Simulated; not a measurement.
## (BaO)1(AgBr)3 [001] superlattice, started as rocksalt type: phonon inputs changed

Wanted: the effect of changed and faulty phonon settings on (BaO)1(AgBr)3 [001] superlattice, started as rocksalt type.

Method: DFT PBEsol, scalar-relativistic, plane waves, PAW.

The structure was built from a prototype and need not be the compound's stable phase.

### Step 1. The starting structure

Symmetry: P4/mmm, No. 123, tetragonal system. Conventional cell: a = 3.841 Å, b = 3.841 Å, c = 12.328 Å, α = 90.00°, β = 90.00°, γ = 90.00°. Ag has 1 O at 2.32 Å and 4 Br at 2.85 Å nearest. Nearest to Ag lie 6 Br at 2.72 to 2.99 Å. Nearest to Ba lie 4 O at 2.72 Å and 2 Br at 3.18 Å. Br has 5 Ag at 2.85 to 2.99 Å and 1 Ba at 3.18 Å nearest. Nearest to Br lie 4 Ag at 2.72 Å. Nearest to O lie 2 Ag at 2.32 Å and 4 Ba at 2.72 Å. Farther neighbours and most contacts between anions are not listed.

Structure file:

```cif
data_structure
_symmetry_space_group_name_H-M 'P4/mmm'
_symmetry_Int_Tables_number 123
_cell_length_a 3.8409
_cell_length_b 3.8409
_cell_length_c 12.3276
_cell_angle_alpha 90.000
_cell_angle_beta 90.000
_cell_angle_gamma 90.000
_cell_volume 181.87
loop_
_atom_site_label
_atom_site_type_symbol
_atom_site_symmetry_multiplicity
_atom_site_Wyckoff_symbol
_atom_site_fract_x
_atom_site_fract_y
_atom_site_fract_z
_atom_site_occupancy
Ag1 Ag 2 h 0.50000 0.50000 0.18808 1
Ag2 Ag 1 b 0.00000 0.00000 0.50000 1
Ba1 Ba 1 a 0.00000 0.00000 0.00000 1
Br1 Br 2 g 0.00000 0.00000 0.25784 1
Br2 Br 1 d 0.50000 0.50000 0.50000 1
O1 O 1 c 0.50000 0.50000 0.00000 1
```

### Step 2. Zone-centre response

The cell comes from relaxations at this level that are not shown. The zone centre is the only wavevector solved here; it holds the modes that light can see, as far as symmetry allows. No field response is asked, since the mesh shows no gap.

Contents of input.yaml:

```yaml
crystal:
  lattice:
    - [2.7159403844, 2.7159403844, 0.0]
    - [-2.7159403844, 2.7159403844, 0.0]
    - [0.0, 0.0, 12.3276276167]
  atoms:
    - { symbol: Ag, position: [0.5, 0.5, 0.1880779848] }
    - { symbol: Ag, position: [0.0, 0.0, 0.5] }
    - { symbol: Ag, position: [0.5, 0.5, 0.8119220152] }
    - { symbol: Ba, position: [0.0, 0.0, 0.0] }
    - { symbol: Br, position: [0.0, 0.0, 0.2578388045] }
    - { symbol: Br, position: [0.5, 0.5, 0.5] }
    - { symbol: Br, position: [0.0, 0.0, 0.7421611955] }
    - { symbol: O, position: [0.5, 0.5, 0.0] }
kpoints:
  mp_grid: { grid: [8, 8, 4] }
hamiltonian:
  xc: pbesol
scf:
  occupations: { method: methfessel_paxton, width: 0.15 }
output:
  eigenvalues: true
phonons:
  method: dfpt
```

Launch:

```console
$ dft run input.yaml --threads 8 --pin off --max-ram 14336MiB --backend cpu --events-out ev --progress --plain --runs-dir out
```

Numbers of over 12 decimals in the logs are rounded to 6 here.

Output:

```text
zone centre: on kpoints.mp_grid the ground state, and the responses unless they are solved on pairs of k-points, stand on 63 of the mesh's 256 k-points, reduced under 4 symmetry operations, with k and −k counted as one. Each operation leaves every solved displacement unchanged or reverses it
Engine: dft, aarch64-unknown-linux-gnu
Pseudopotentials: kind: paw
Pseudopotential: Ag, paw, valence charge 19, recommended cutoff 420 eV (normal), Ag.paw
Pseudopotential: Ba, paw, valence charge 10, recommended cutoff 420 eV (normal), Ba.paw
Pseudopotential: Br, paw, valence charge 7, recommended cutoff 420 eV (normal), Br.paw
Pseudopotential: O, paw, valence charge 6, recommended cutoff 420 eV (normal), O.paw
Functional definition: PBEsol
  exchange = pbesol_x
  correlation = pbesol_c
Crystal: 8 atoms, lattice volume = 181.865 Å³
Basis set: ecut = 420 eV, 3569 PW (Γ), exchange–correlation on 54×54×180 points (8 copies of the dense FFT grid, shifted against one another)
Bands: 57, of which v1, the nominal top of the filled ones, is band 47 counted from 1 (46 counted from 0)
Symmetry: 16 space group operations
k-points: 63 of 256 (irreducible under 4 space group operations, time reversal used)
Non-local potential: Ag, projectors of the file, l = 0: 3, l = 1: 2, l = 2: 2, l = 3: 1
Non-local potential: Ba, projectors of the file, l = 0: 3, l = 1: 2, l = 2: 2, l = 3: 2
Non-local potential: Br, projectors of the file, l = 0: 2, l = 1: 2, l = 2: 2
Non-local potential: O, projectors of the file, l = 0: 2, l = 1: 2, l = 2: 1
PAW form: soft (Blöchl's): semilocal exchange-correlation on the pseudo side does not see the compensation charge
PAW frozen core: Ag, regenerated for the run's functional, and the local potential with it (the file was generated under x = pbe(κ = 0.804, μ = 0.219515), c = pbe(β = 0.066725))
PAW frozen core: Ba, regenerated for the run's functional, and the local potential with it (the file was generated under x = pbe(κ = 0.804, μ = 0.219515), c = pbe(β = 0.066725))
PAW frozen core: Br, regenerated for the run's functional, and the local potential with it (the file was generated under x = pbe(κ = 0.804, μ = 0.219515), c = pbe(β = 0.066725))
PAW frozen core: O, regenerated for the run's functional, and the local potential with it (the file was generated under x = pbe(κ = 0.804, μ = 0.219515), c = pbe(β = 0.066725))
PAW one-centre angular grid: Ag, 590 points (default); XC on 64 Gauss nodes
PAW one-centre angular grid: Ba, 194 points (default); XC on 64 Gauss nodes
PAW one-centre angular grid: Br, 110 points (default); XC on 64 Gauss nodes
PAW one-centre angular grid: O, 110 points (default); XC on 64 Gauss nodes
Initial density: superposition of atomic densities (neutral atoms: chi_scale 0, normalization atom), corrected by the library's trained network
Initial wavefunctions: pseudopotential atomic-orbital guess
Functional: x = pbesol(κ = 0.804, μ = 0.123457), c = pbesol(β = 0.046)
SCF iter   1: F=—  HF=-37203.853547 eV  |F-HF|=—  |Δ(HF+E_count)|=         —  Δρ=8.57e-3  dr2=1.89e-1  ethr=1.77e-3  ⟨swp⟩=8.8  Hψ=16151  notcnv=0  defer=2
preconditioner: auto → LDOS  [insulator: Δε(μ)=0.369 eV  Ē_g=9.893 eV  σ=0.150 eV  W_gap=0.53  n_scr=48 (ndim 8)  ℏωp=22.7 eV  f_vac=0.020  D(μ)=0.39/eV (n_scr^D=2)  ε∞_Penn≈6.3  β→1.0]
SCF iter   2: F=—  HF=-37204.028401 eV  |F-HF|=—  |Δ(HF+E_count)|=   1.75e-1  S|Δr|=    0.00e0  Δρ=2.24e-2  dr2=1.10e0  ethr=2.01e-4  ⟨swp⟩=2.8  Hψ=7962  notcnv=0  defer=254  recentre
SCF iter   3: F=—  HF=-37203.814939 eV  |F-HF|=—  |Δ(HF+E_count)|=   2.13e-1  S|Δr|=    0.00e0  Δρ=3.97e-3  dr2=3.31e-2  ethr=2.01e-4  ⟨swp⟩=2.8  Hψ=6655  notcnv=0  defer=131
SCF iter   4: F=—  HF=-37203.808819 eV  |F-HF|=—  |Δ(HF+E_count)|=   6.12e-3  S|Δr|=    0.00e0  Δρ=8.78e-4  dr2=2.97e-3  ethr=3.52e-5  ⟨swp⟩=2.1  Hψ=6046  notcnv=0  defer=42
SCF iter   5: F=—  HF=-37203.808162 eV  |F-HF|=—  |Δ(HF+E_count)|=   6.57e-4  S|Δr|=    0.00e0  Δρ=3.70e-4  dr2=3.16e-4  ethr=3.16e-6  ⟨swp⟩=2.1  Hψ=6252  notcnv=0  defer=46
SCF iter   6: F=—  HF=-37203.808127 eV  |F-HF|=—  |Δ(HF+E_count)|=   3.47e-5  S|Δr|=    0.00e0  Δρ=1.28e-4  dr2=3.28e-5  ethr=3.36e-7  ⟨swp⟩=2.1  Hψ=5376  notcnv=0  defer=50
SCF iter   7: F=—  HF=-37203.808120 eV  |F-HF|=—  |Δ(HF+E_count)|=   6.48e-6  S|Δr|=    0.00e0  Δρ=5.02e-5  dr2=7.10e-6  ethr=3.49e-8  ⟨swp⟩=2.0  Hψ=5966  notcnv=0  defer=50
SCF iter   8: F=—  HF=-37203.808132 eV  |F-HF|=—  |Δ(HF+E_count)|=   1.12e-5  S|Δr|=    0.00e0  Δρ=1.78e-5  dr2=9.21e-7  ethr=7.56e-9  ⟨swp⟩=2.0  Hψ=5452  notcnv=0  defer=56
SCF iter   9: F=—  HF=-37203.808132 eV  |F-HF|=—  |Δ(HF+E_count)|=   1.47e-7  S|Δr|=    0.00e0  Δρ=6.83e-6  dr2=9.03e-8  ethr=9.80e-10  ⟨swp⟩=2.0  Hψ=5959  notcnv=0  defer=56
SCF iter  10: F=—  HF=-37203.808132 eV  |F-HF|=—  |Δ(HF+E_count)|=   2.03e-8  S|Δr|=    0.00e0  Δρ=2.53e-6  dr2=8.60e-9  ethr=9.61e-11  ⟨swp⟩=2.1  Hψ=5741  notcnv=0  defer=56
SCF iter  11: F=—  HF=-37203.808131 eV  |F-HF|=—  |Δ(HF+E_count)|=   1.47e-9  S|Δr|=    0.00e0  Δρ=6.00e-7  dr2=5.79e-10  ethr=9.15e-12  ⟨swp⟩=2.2  Hψ=5842  notcnv=0  defer=56
SCF iter  12: F=—  HF=-37203.808131 eV  |F-HF|=—  |Δ(HF+E_count)|=  1.02e-10  S|Δr|=    0.00e0  Δρ=2.35e-7  dr2=9.29e-11  ethr=1.00e-12  ⟨swp⟩=2.0  Hψ=5693  notcnv=0  defer=56
SCF iter  13: F=-37203.808131 eV  HF=-37203.808131 eV  |F-HF|=0.00e0  |Δ(HF+E_count)|=  1.46e-11  S|Δr|=    0.00e0  Δρ=5.56e-8  dr2=3.27e-12  ethr=1.00e-12  ⟨swp⟩=13.4  Hψ=24014  notcnv=0
SCF 1 converged in 13 iterations: F = -37203.808131 eV  dr2 = 3.27e-12
  greatest PAW one-centre occupation: 1.001 electrons in one spin orbital (limit 2), on the Ag atom at site 2 (counted from 0), in its partial waves of l = 0
DFPT response loops at Γ: preconditioner auto → Kerker (q_TF=auto, 2.444 Å⁻¹) (partly filled bands, converged f_vac=0.017); β = 1.00, the filter's whole step (`scf.mixing.beta` (0.50) is not read by the response loops under this deck's `scf.mixing.preconditioner`; to damp them name `kerker` or `kerker_dos`, under which they read `scf.mixing.beta`, and type it under 1.00, their step now; both keys bind the ground state too); Broyden in place of MSR1
SCF converged after 13 iterations
Stability not checked: this state was not tested for a lower state beside it, because cold or Methfessel-Paxton smearing, or corrected tetrahedra, fill the levels in a way that the test cannot read (fill_not_monotonic; see scf.lower_state_search)
Free energy (F): -37203.808131 eV
Harris-Foulkes:  -37203.808131 eV  (|F-HF|=0.00e0)
Internal energy: -37203.807446 eV  (E = F + TS)
E sigma→0 (E₀):  -37203.807960 eV
Entropy (-TS):   -0.000685 eV (-0.086 meV/atom)
Fermi energy:    9.618809 eV
--- Per-component energies (eV) ---
  E_band       = -1106.383628
  E_kinetic    = 2327.868125
  E_local      = -11041.899906  (includes V_loc(G=0)·N_el)
  E_nonlocal   = 575.712120
  E_hartree    = 4812.250582
  E_xc         = -1571.678405
  E_vxc        = -1239.025769  (∫ρ·V_xc dr)
  E_paw        = -23413.269280  (= ΣΔE_a)
  E_vpaw       = -1353.542549  (= ΣTr[D̂ρ^β])
  E_aug_tail   = 0.003278  (compensation charges beyond the density's cutoff)
  E_ewald      = -8894.225709
  E_core_change = 1.431749  (= ΣΔE_core)
  E_smearing   = -0.000685  (= −TS)
  E_closure    = -0.000000  (closes the sum)
  Σ components = -37203.808131   (vs F -37203.808131, Δ=0.00e0)
--- Band table (eV; the first three rows and the last of 63) ---
  k-point 0: bands = [... 43 lower, 6.7579, 7.4641, 7.4641, 7.6320, 9.1172, 10.7401, 10.9675, 10.9699, ... 6 higher]
  k-point 1: bands = [... 43 lower, 6.7625, 7.4657, 7.4657, 7.6131, 9.3480, 10.5011, 10.9675, 11.0696, ... 6 higher]
  k-point 2: bands = [... 43 lower, 6.7699, 7.4672, 7.4672, 7.5995, 9.6880, 10.1696, 10.9675, 11.1629, ... 6 higher]
  k-point 62: bands = [... 43 lower, 6.9824, 7.1911, 7.6905, 7.6905, 10.2158, 10.6891, 11.2456, 11.7146, ... 6 higher]
--- Phonons (Γ-DFPT): 12 representative perturbations + reference, on 63 of 256 k-points (Σ response iterations 41) ---
  k mesh reduced under 4 symmetry operations, with k and −k counted as one. Each operation leaves every solved displacement unchanged or reverses it
  ASR residual: 1.017e-4 → 0.000e0 eV/Å²; symmetrization residual: 5.169e-6 eV/Å²
  ASR residual per site (eV/Å²): 1.58e-5 1.57e-5 1.58e-5 4.53e-5 1.30e-5 1.02e-4 1.30e-5 7.72e-5
  Γ frequencies (cm⁻¹): 0.00 0.00 0.00 22.94 22.94 34.99 38.38 38.38 50.99 57.20 57.20 82.04 82.04 83.38 83.38 85.43 86.83 127.69 141.67 141.67 145.01 168.79 168.79 343.86
  non-analytic LO–TO correction: not included (Born effective charges unavailable; polar crystals: no LO–TO splitting at Γ)
```

Wall time 2.3 min (8 threads of Arm Neoverse V2, shared host); peak memory 2.4 GiB.

Numbers from this step:

```
volume per atom                                         : 22.73 Å³
gap on the k-mesh                                       : 0 eV
sum-rule residual before enforcement                    : 1.02e-4 eV/Å²
point group                                             : 4/mmm
highest optical mode at the zone centre (no LO-TO term) : 343.9 cm⁻¹
lowest optical zone-centre mode                         : 22.94 cm⁻¹
```

Patterns of degenerate modes are one choice out of their space. The modes at Γ (shares of kinetic energy by element, %):

```tsv
mode	frequency (cm⁻¹)	symmetry	Ag %	Ba %	Br %	O %
1	0.0	acoustic	45	19	33	2
2	0.0	acoustic	45	19	33	2
3	0.0	acoustic	45	19	33	2
4	22.9	Eu	58	10	31	1
5	22.9	Eu	58	10	31	1
6	35.0	A2u	24	0	75	0
7	38.4	Eg	59	0	41	0
8	38.4	Eg	59	0	41	0
9	51.0	A2u	90	3	6	1
10	57.2	Eu	13	65	20	2
11	57.2	Eu	13	65	20	2
12	82.0	Eu	46	1	52	1
13	82.0	Eu	46	1	52	1
14	83.4	Eg	41	0	59	0
15	83.4	Eg	41	0	59	0
16	85.4	A1g	90	0	10	0
17	86.8	A2u	39	32	30	0
18	127.7	A1g	10	0	90	0
19	141.7	Eu	38	0	62	0
20	141.7	Eu	38	0	62	0
21	145.0	A2u	0	44	55	0
22	168.8	Eu	0	5	1	94
23	168.8	Eu	0	5	1	94
24	343.9	A2u	2	2	0	96
```

Displacements in mode 5 (22.9 cm⁻¹), the largest set to 1:
```
Ag1  0.00 -0.35  0.00
Ag2  0.01  1.00  0.00
Ag3  0.00 -0.35  0.00
Ba4  0.00 -0.41  0.00
Br5  0.00 -0.25  0.00
Br6  0.01  0.88  0.00
Br7  0.00 -0.25  0.00
O8   0.00 -0.36  0.00
```

Displacements in mode 6 (35.0 cm⁻¹), the largest set to 1:
```
Ag1  0.00  0.00 -0.22
Ag2  0.00  0.00 -0.38
Ag3  0.00  0.00 -0.22
Ba4  0.00  0.00 -0.05
Br5  0.00  0.00  0.10
Br6  0.00  0.00  1.00
Br7  0.00  0.00  0.10
O8   0.00  0.00 -0.03
```

Before it was imposed, the acoustic sum rule was missed by 1.0e-4 eV/Å². Small misses are needed for a sound result but don't prove that mesh and cutoff are converged. The lowest optical mode is real, 22.9 cm⁻¹.

### Step 3. Test: fixed occupations

The change under test: fixed occupations. Fixed occupations suit insulators. Against the base run the input also has a 2×2×1 q mesh and a cap on SCF iterations.

input.yaml, as its differences from that of step 2:

```diff
@@ -19,3 +19,4 @@
 scf:
-  occupations: { method: methfessel_paxton, width: 0.15 }
+  occupations: { method: fixed }
+  max_iter: 80
 output:
@@ -24 +25,9 @@
   method: dfpt
+  qmesh: [2, 2, 1]
+  temperatures: { t_max: 1000, t_step: 50 }
+  qpath:
+    path:
+      - [[0.0, 0.0, 0.0], [0.0, 0.5, 0.0], [0.5, 0.5, 0.0], [0.0, 0.0, 0.0], [0.0, 0.0, 0.5], [0.0, 0.5, 0.5], [0.5, 0.5, 0.5], [0.0, 0.0, 0.5]]
+      - [[0.0, 0.5, 0.0], [0.0, 0.5, 0.5]]
+      - [[0.5, 0.5, 0.0], [0.5, 0.5, 0.5]]
+    npoints: 10
```

Output:

```text
Engine: dft, aarch64-unknown-linux-gnu
Pseudopotentials: kind: paw
Pseudopotential: Ag, paw, valence charge 19, recommended cutoff 420 eV (normal), Ag.paw
Pseudopotential: Ba, paw, valence charge 10, recommended cutoff 420 eV (normal), Ba.paw
Pseudopotential: Br, paw, valence charge 7, recommended cutoff 420 eV (normal), Br.paw
Pseudopotential: O, paw, valence charge 6, recommended cutoff 420 eV (normal), O.paw
Functional definition: PBEsol
  exchange = pbesol_x
  correlation = pbesol_c
Crystal: 8 atoms, lattice volume = 181.865 Å³
Basis set: ecut = 420 eV, 3569 PW (Γ), exchange–correlation on 54×54×180 points (8 copies of the dense FFT grid, shifted against one another)
Bands: 57, of which v1, the nominal top of the filled ones, is band 47 counted from 1 (46 counted from 0)
Symmetry: 16 space group operations
k-points: 45 of 256
Non-local potential: Ag, projectors of the file, l = 0: 3, l = 1: 2, l = 2: 2, l = 3: 1
Non-local potential: Ba, projectors of the file, l = 0: 3, l = 1: 2, l = 2: 2, l = 3: 2
Non-local potential: Br, projectors of the file, l = 0: 2, l = 1: 2, l = 2: 2
Non-local potential: O, projectors of the file, l = 0: 2, l = 1: 2, l = 2: 1
PAW form: soft (Blöchl's): semilocal exchange-correlation on the pseudo side does not see the compensation charge
PAW frozen core: Ag, regenerated for the run's functional, and the local potential with it (the file was generated under x = pbe(κ = 0.804, μ = 0.219515), c = pbe(β = 0.066725))
PAW frozen core: Ba, regenerated for the run's functional, and the local potential with it (the file was generated under x = pbe(κ = 0.804, μ = 0.219515), c = pbe(β = 0.066725))
PAW frozen core: Br, regenerated for the run's functional, and the local potential with it (the file was generated under x = pbe(κ = 0.804, μ = 0.219515), c = pbe(β = 0.066725))
PAW frozen core: O, regenerated for the run's functional, and the local potential with it (the file was generated under x = pbe(κ = 0.804, μ = 0.219515), c = pbe(β = 0.066725))
PAW one-centre angular grid: Ag, 590 points (default); XC on 64 Gauss nodes
PAW one-centre angular grid: Ba, 194 points (default); XC on 64 Gauss nodes
PAW one-centre angular grid: Br, 110 points (default); XC on 64 Gauss nodes
PAW one-centre angular grid: O, 110 points (default); XC on 64 Gauss nodes
Initial density: superposition of atomic densities (neutral atoms: chi_scale 0, normalization atom), corrected by the library's trained network
Initial wavefunctions: pseudopotential atomic-orbital guess
Functional: x = pbesol(κ = 0.804, μ = 0.123457), c = pbesol(β = 0.046)
SCF iter   1: F=—  HF=-37203.851910 eV  |F-HF|=—  |Δ(HF+E_count)|=         —  Δρ=8.85e-3  dr2=2.11e-1  ethr=1.77e-3  ⟨swp⟩=5.2  Hψ=8975  notcnv=0  defer=330
[...]
SCF iter   6: F=—  HF=-37203.798302 eV  |F-HF|=—  |Δ(HF+E_count)|=   3.32e-5  Δρ=8.49e-5  dr2=1.26e-5  ethr=2.75e-7  ⟨swp⟩=2.0  Hψ=4212  notcnv=0  defer=302
SCF iter   7: F=—  HF=-37203.798307 eV  |F-HF|=—  |Δ(HF+E_count)|=   5.03e-6  Δρ=3.03e-5  dr2=1.65e-6  ethr=1.34e-8  ⟨swp⟩=2.0  Hψ=4419  notcnv=0  defer=249
SCF iter   8: F=—  HF=-37203.798322 eV  |F-HF|=—  |Δ(HF+E_count)|=   1.52e-5  Δρ=8.59e-6  dr2=1.15e-7  ethr=1.75e-9  ⟨swp⟩=2.0  Hψ=4385  notcnv=0  defer=228
SCF iter   9: F=—  HF=-37203.798322 eV  |F-HF|=—  |Δ(HF+E_count)|=   3.57e-8  Δρ=4.45e-6  dr2=3.04e-8  ethr=1.22e-10  ⟨swp⟩=2.3  Hψ=4528  notcnv=0  defer=228
SCF iter  10: F=—  HF=-37203.798322 eV  |F-HF|=—  |Δ(HF+E_count)|=   1.87e-9  Δρ=7.85e-7  dr2=1.59e-9  ethr=3.24e-11  ⟨swp⟩=2.4  Hψ=4436  notcnv=0  defer=228
SCF iter  11: F=—  HF=-37203.798322 eV  |F-HF|=—  |Δ(HF+E_count)|=  8.29e-10  Δρ=2.12e-7  dr2=1.31e-10  ethr=1.69e-12  ⟨swp⟩=2.0  Hψ=4385  notcnv=0  defer=228
SCF iter  12: F=-37203.798322 eV  HF=-37203.798322 eV  |F-HF|=0.00e0  |Δ(HF+E_count)|=  2.18e-11  Δρ=6.37e-8  dr2=7.36e-12  ethr=1.00e-12  ⟨swp⟩=17.2  Hψ=21323  notcnv=0
SCF 1 converged in 12 iterations: F = -37203.798322 eV  dr2 = 7.36e-12
[...]
NSCF: frozen V_eff on 45 k-points
NSCF: frozen V_eff on 63 k-points
DFPT response loops at q = (0, 0, 0) (fractional): preconditioner auto → none (the input reference at scf.mixing.eps_inf says where Resta's filter doesn't serve); β = 0.50; Broyden in place of MSR1
NSCF: frozen V_eff on 204 k-points
Step failed. What follows is not a result of the run: it is the report of the last solve that finished, which converged after 12 SCF iterations.
Free energy (F): -37203.798322 eV
Harris-Foulkes:  -37203.798322 eV  (|F-HF|=0.00e0)
Internal energy: -37203.798322 eV  (E = F + TS)
E sigma→0 (E₀):  -37203.798322 eV
Fermi energy:    9.685692 eV
--- Per-component energies (eV) ---
  E_band       = -1105.949151
  E_kinetic    = 2328.035342
  E_local      = -11042.488775  (includes V_loc(G=0)·N_el)
  E_nonlocal   = 575.774026
  E_hartree    = 4812.721058
  E_xc         = -1571.700724
  E_vxc        = -1239.051218  (∫ρ·V_xc dr)
  E_paw        = -23413.348568  (= ΣΔE_a)
  E_vpaw       = -1353.663822  (= ΣTr[D̂ρ^β])
  E_aug_tail   = 0.003279  (compensation charges beyond the density's cutoff)
  E_ewald      = -8894.225709
  E_core_change = 1.431749  (= ΣΔE_core)
  E_smearing   = -0.000000  (= −TS)
  E_closure    = -0.000000  (closes the sum)
  Σ components = -37203.798322   (vs F -37203.798322, Δ=0.00e0)
--- Band table (eV; the first three rows and the last of 45) ---
  k-point 0: bands = [... 43 lower, 6.8138, 7.4333, 7.4333, 7.6167, 9.1116, 10.7249, 10.9353, 11.0109, ... 6 higher]
  k-point 1: bands = [... 43 lower, 6.8208, 7.4350, 7.4350, 7.6073, 9.3387, 10.4907, 10.9353, 11.1091, ... 6 higher]
  k-point 2: bands = [... 43 lower, 6.8267, 7.4366, 7.4366, 7.6008, 9.6729, 10.1634, 10.9353, 11.2053, ... 6 higher]
  k-point 44: bands = [... 43 lower, 6.9523, 7.2175, 7.6582, 7.6582, 10.1966, 10.6716, 11.3013, 11.6886, ... 6 higher]
End of that report.
Error: the response at this wavevector couples the highest filled band at k = (0, 0, 0) + q (solve channel 0), 9.685692 eV, to an empty band under it a wavevector away, 9.111616 eV, and its solver takes only pairs whose filled levels lie under their empty ones. Fill the bands by a smearing (scf.occupations.method), at a wavevector that carries the k mesh onto itself
```

Run time: 2.1 min. Hardware: 8 threads; peak memory 2 GiB.

The run ended with an error after its SCF cycle had converged; no result of it is taken.

The fault put into the input: fixed occupations on a metal.

(Continued in part 2 of 2.)

[Logs are printed without paths, hosts, clocks, repeated set-up lines and the standing remarks that a program may print on its own settings, such as how far it seeks lower states.]

[Hosts, paths, dates, database ids (printed as entryN), source tags and the programs' standing remarks are cut or masked in the printed files.]
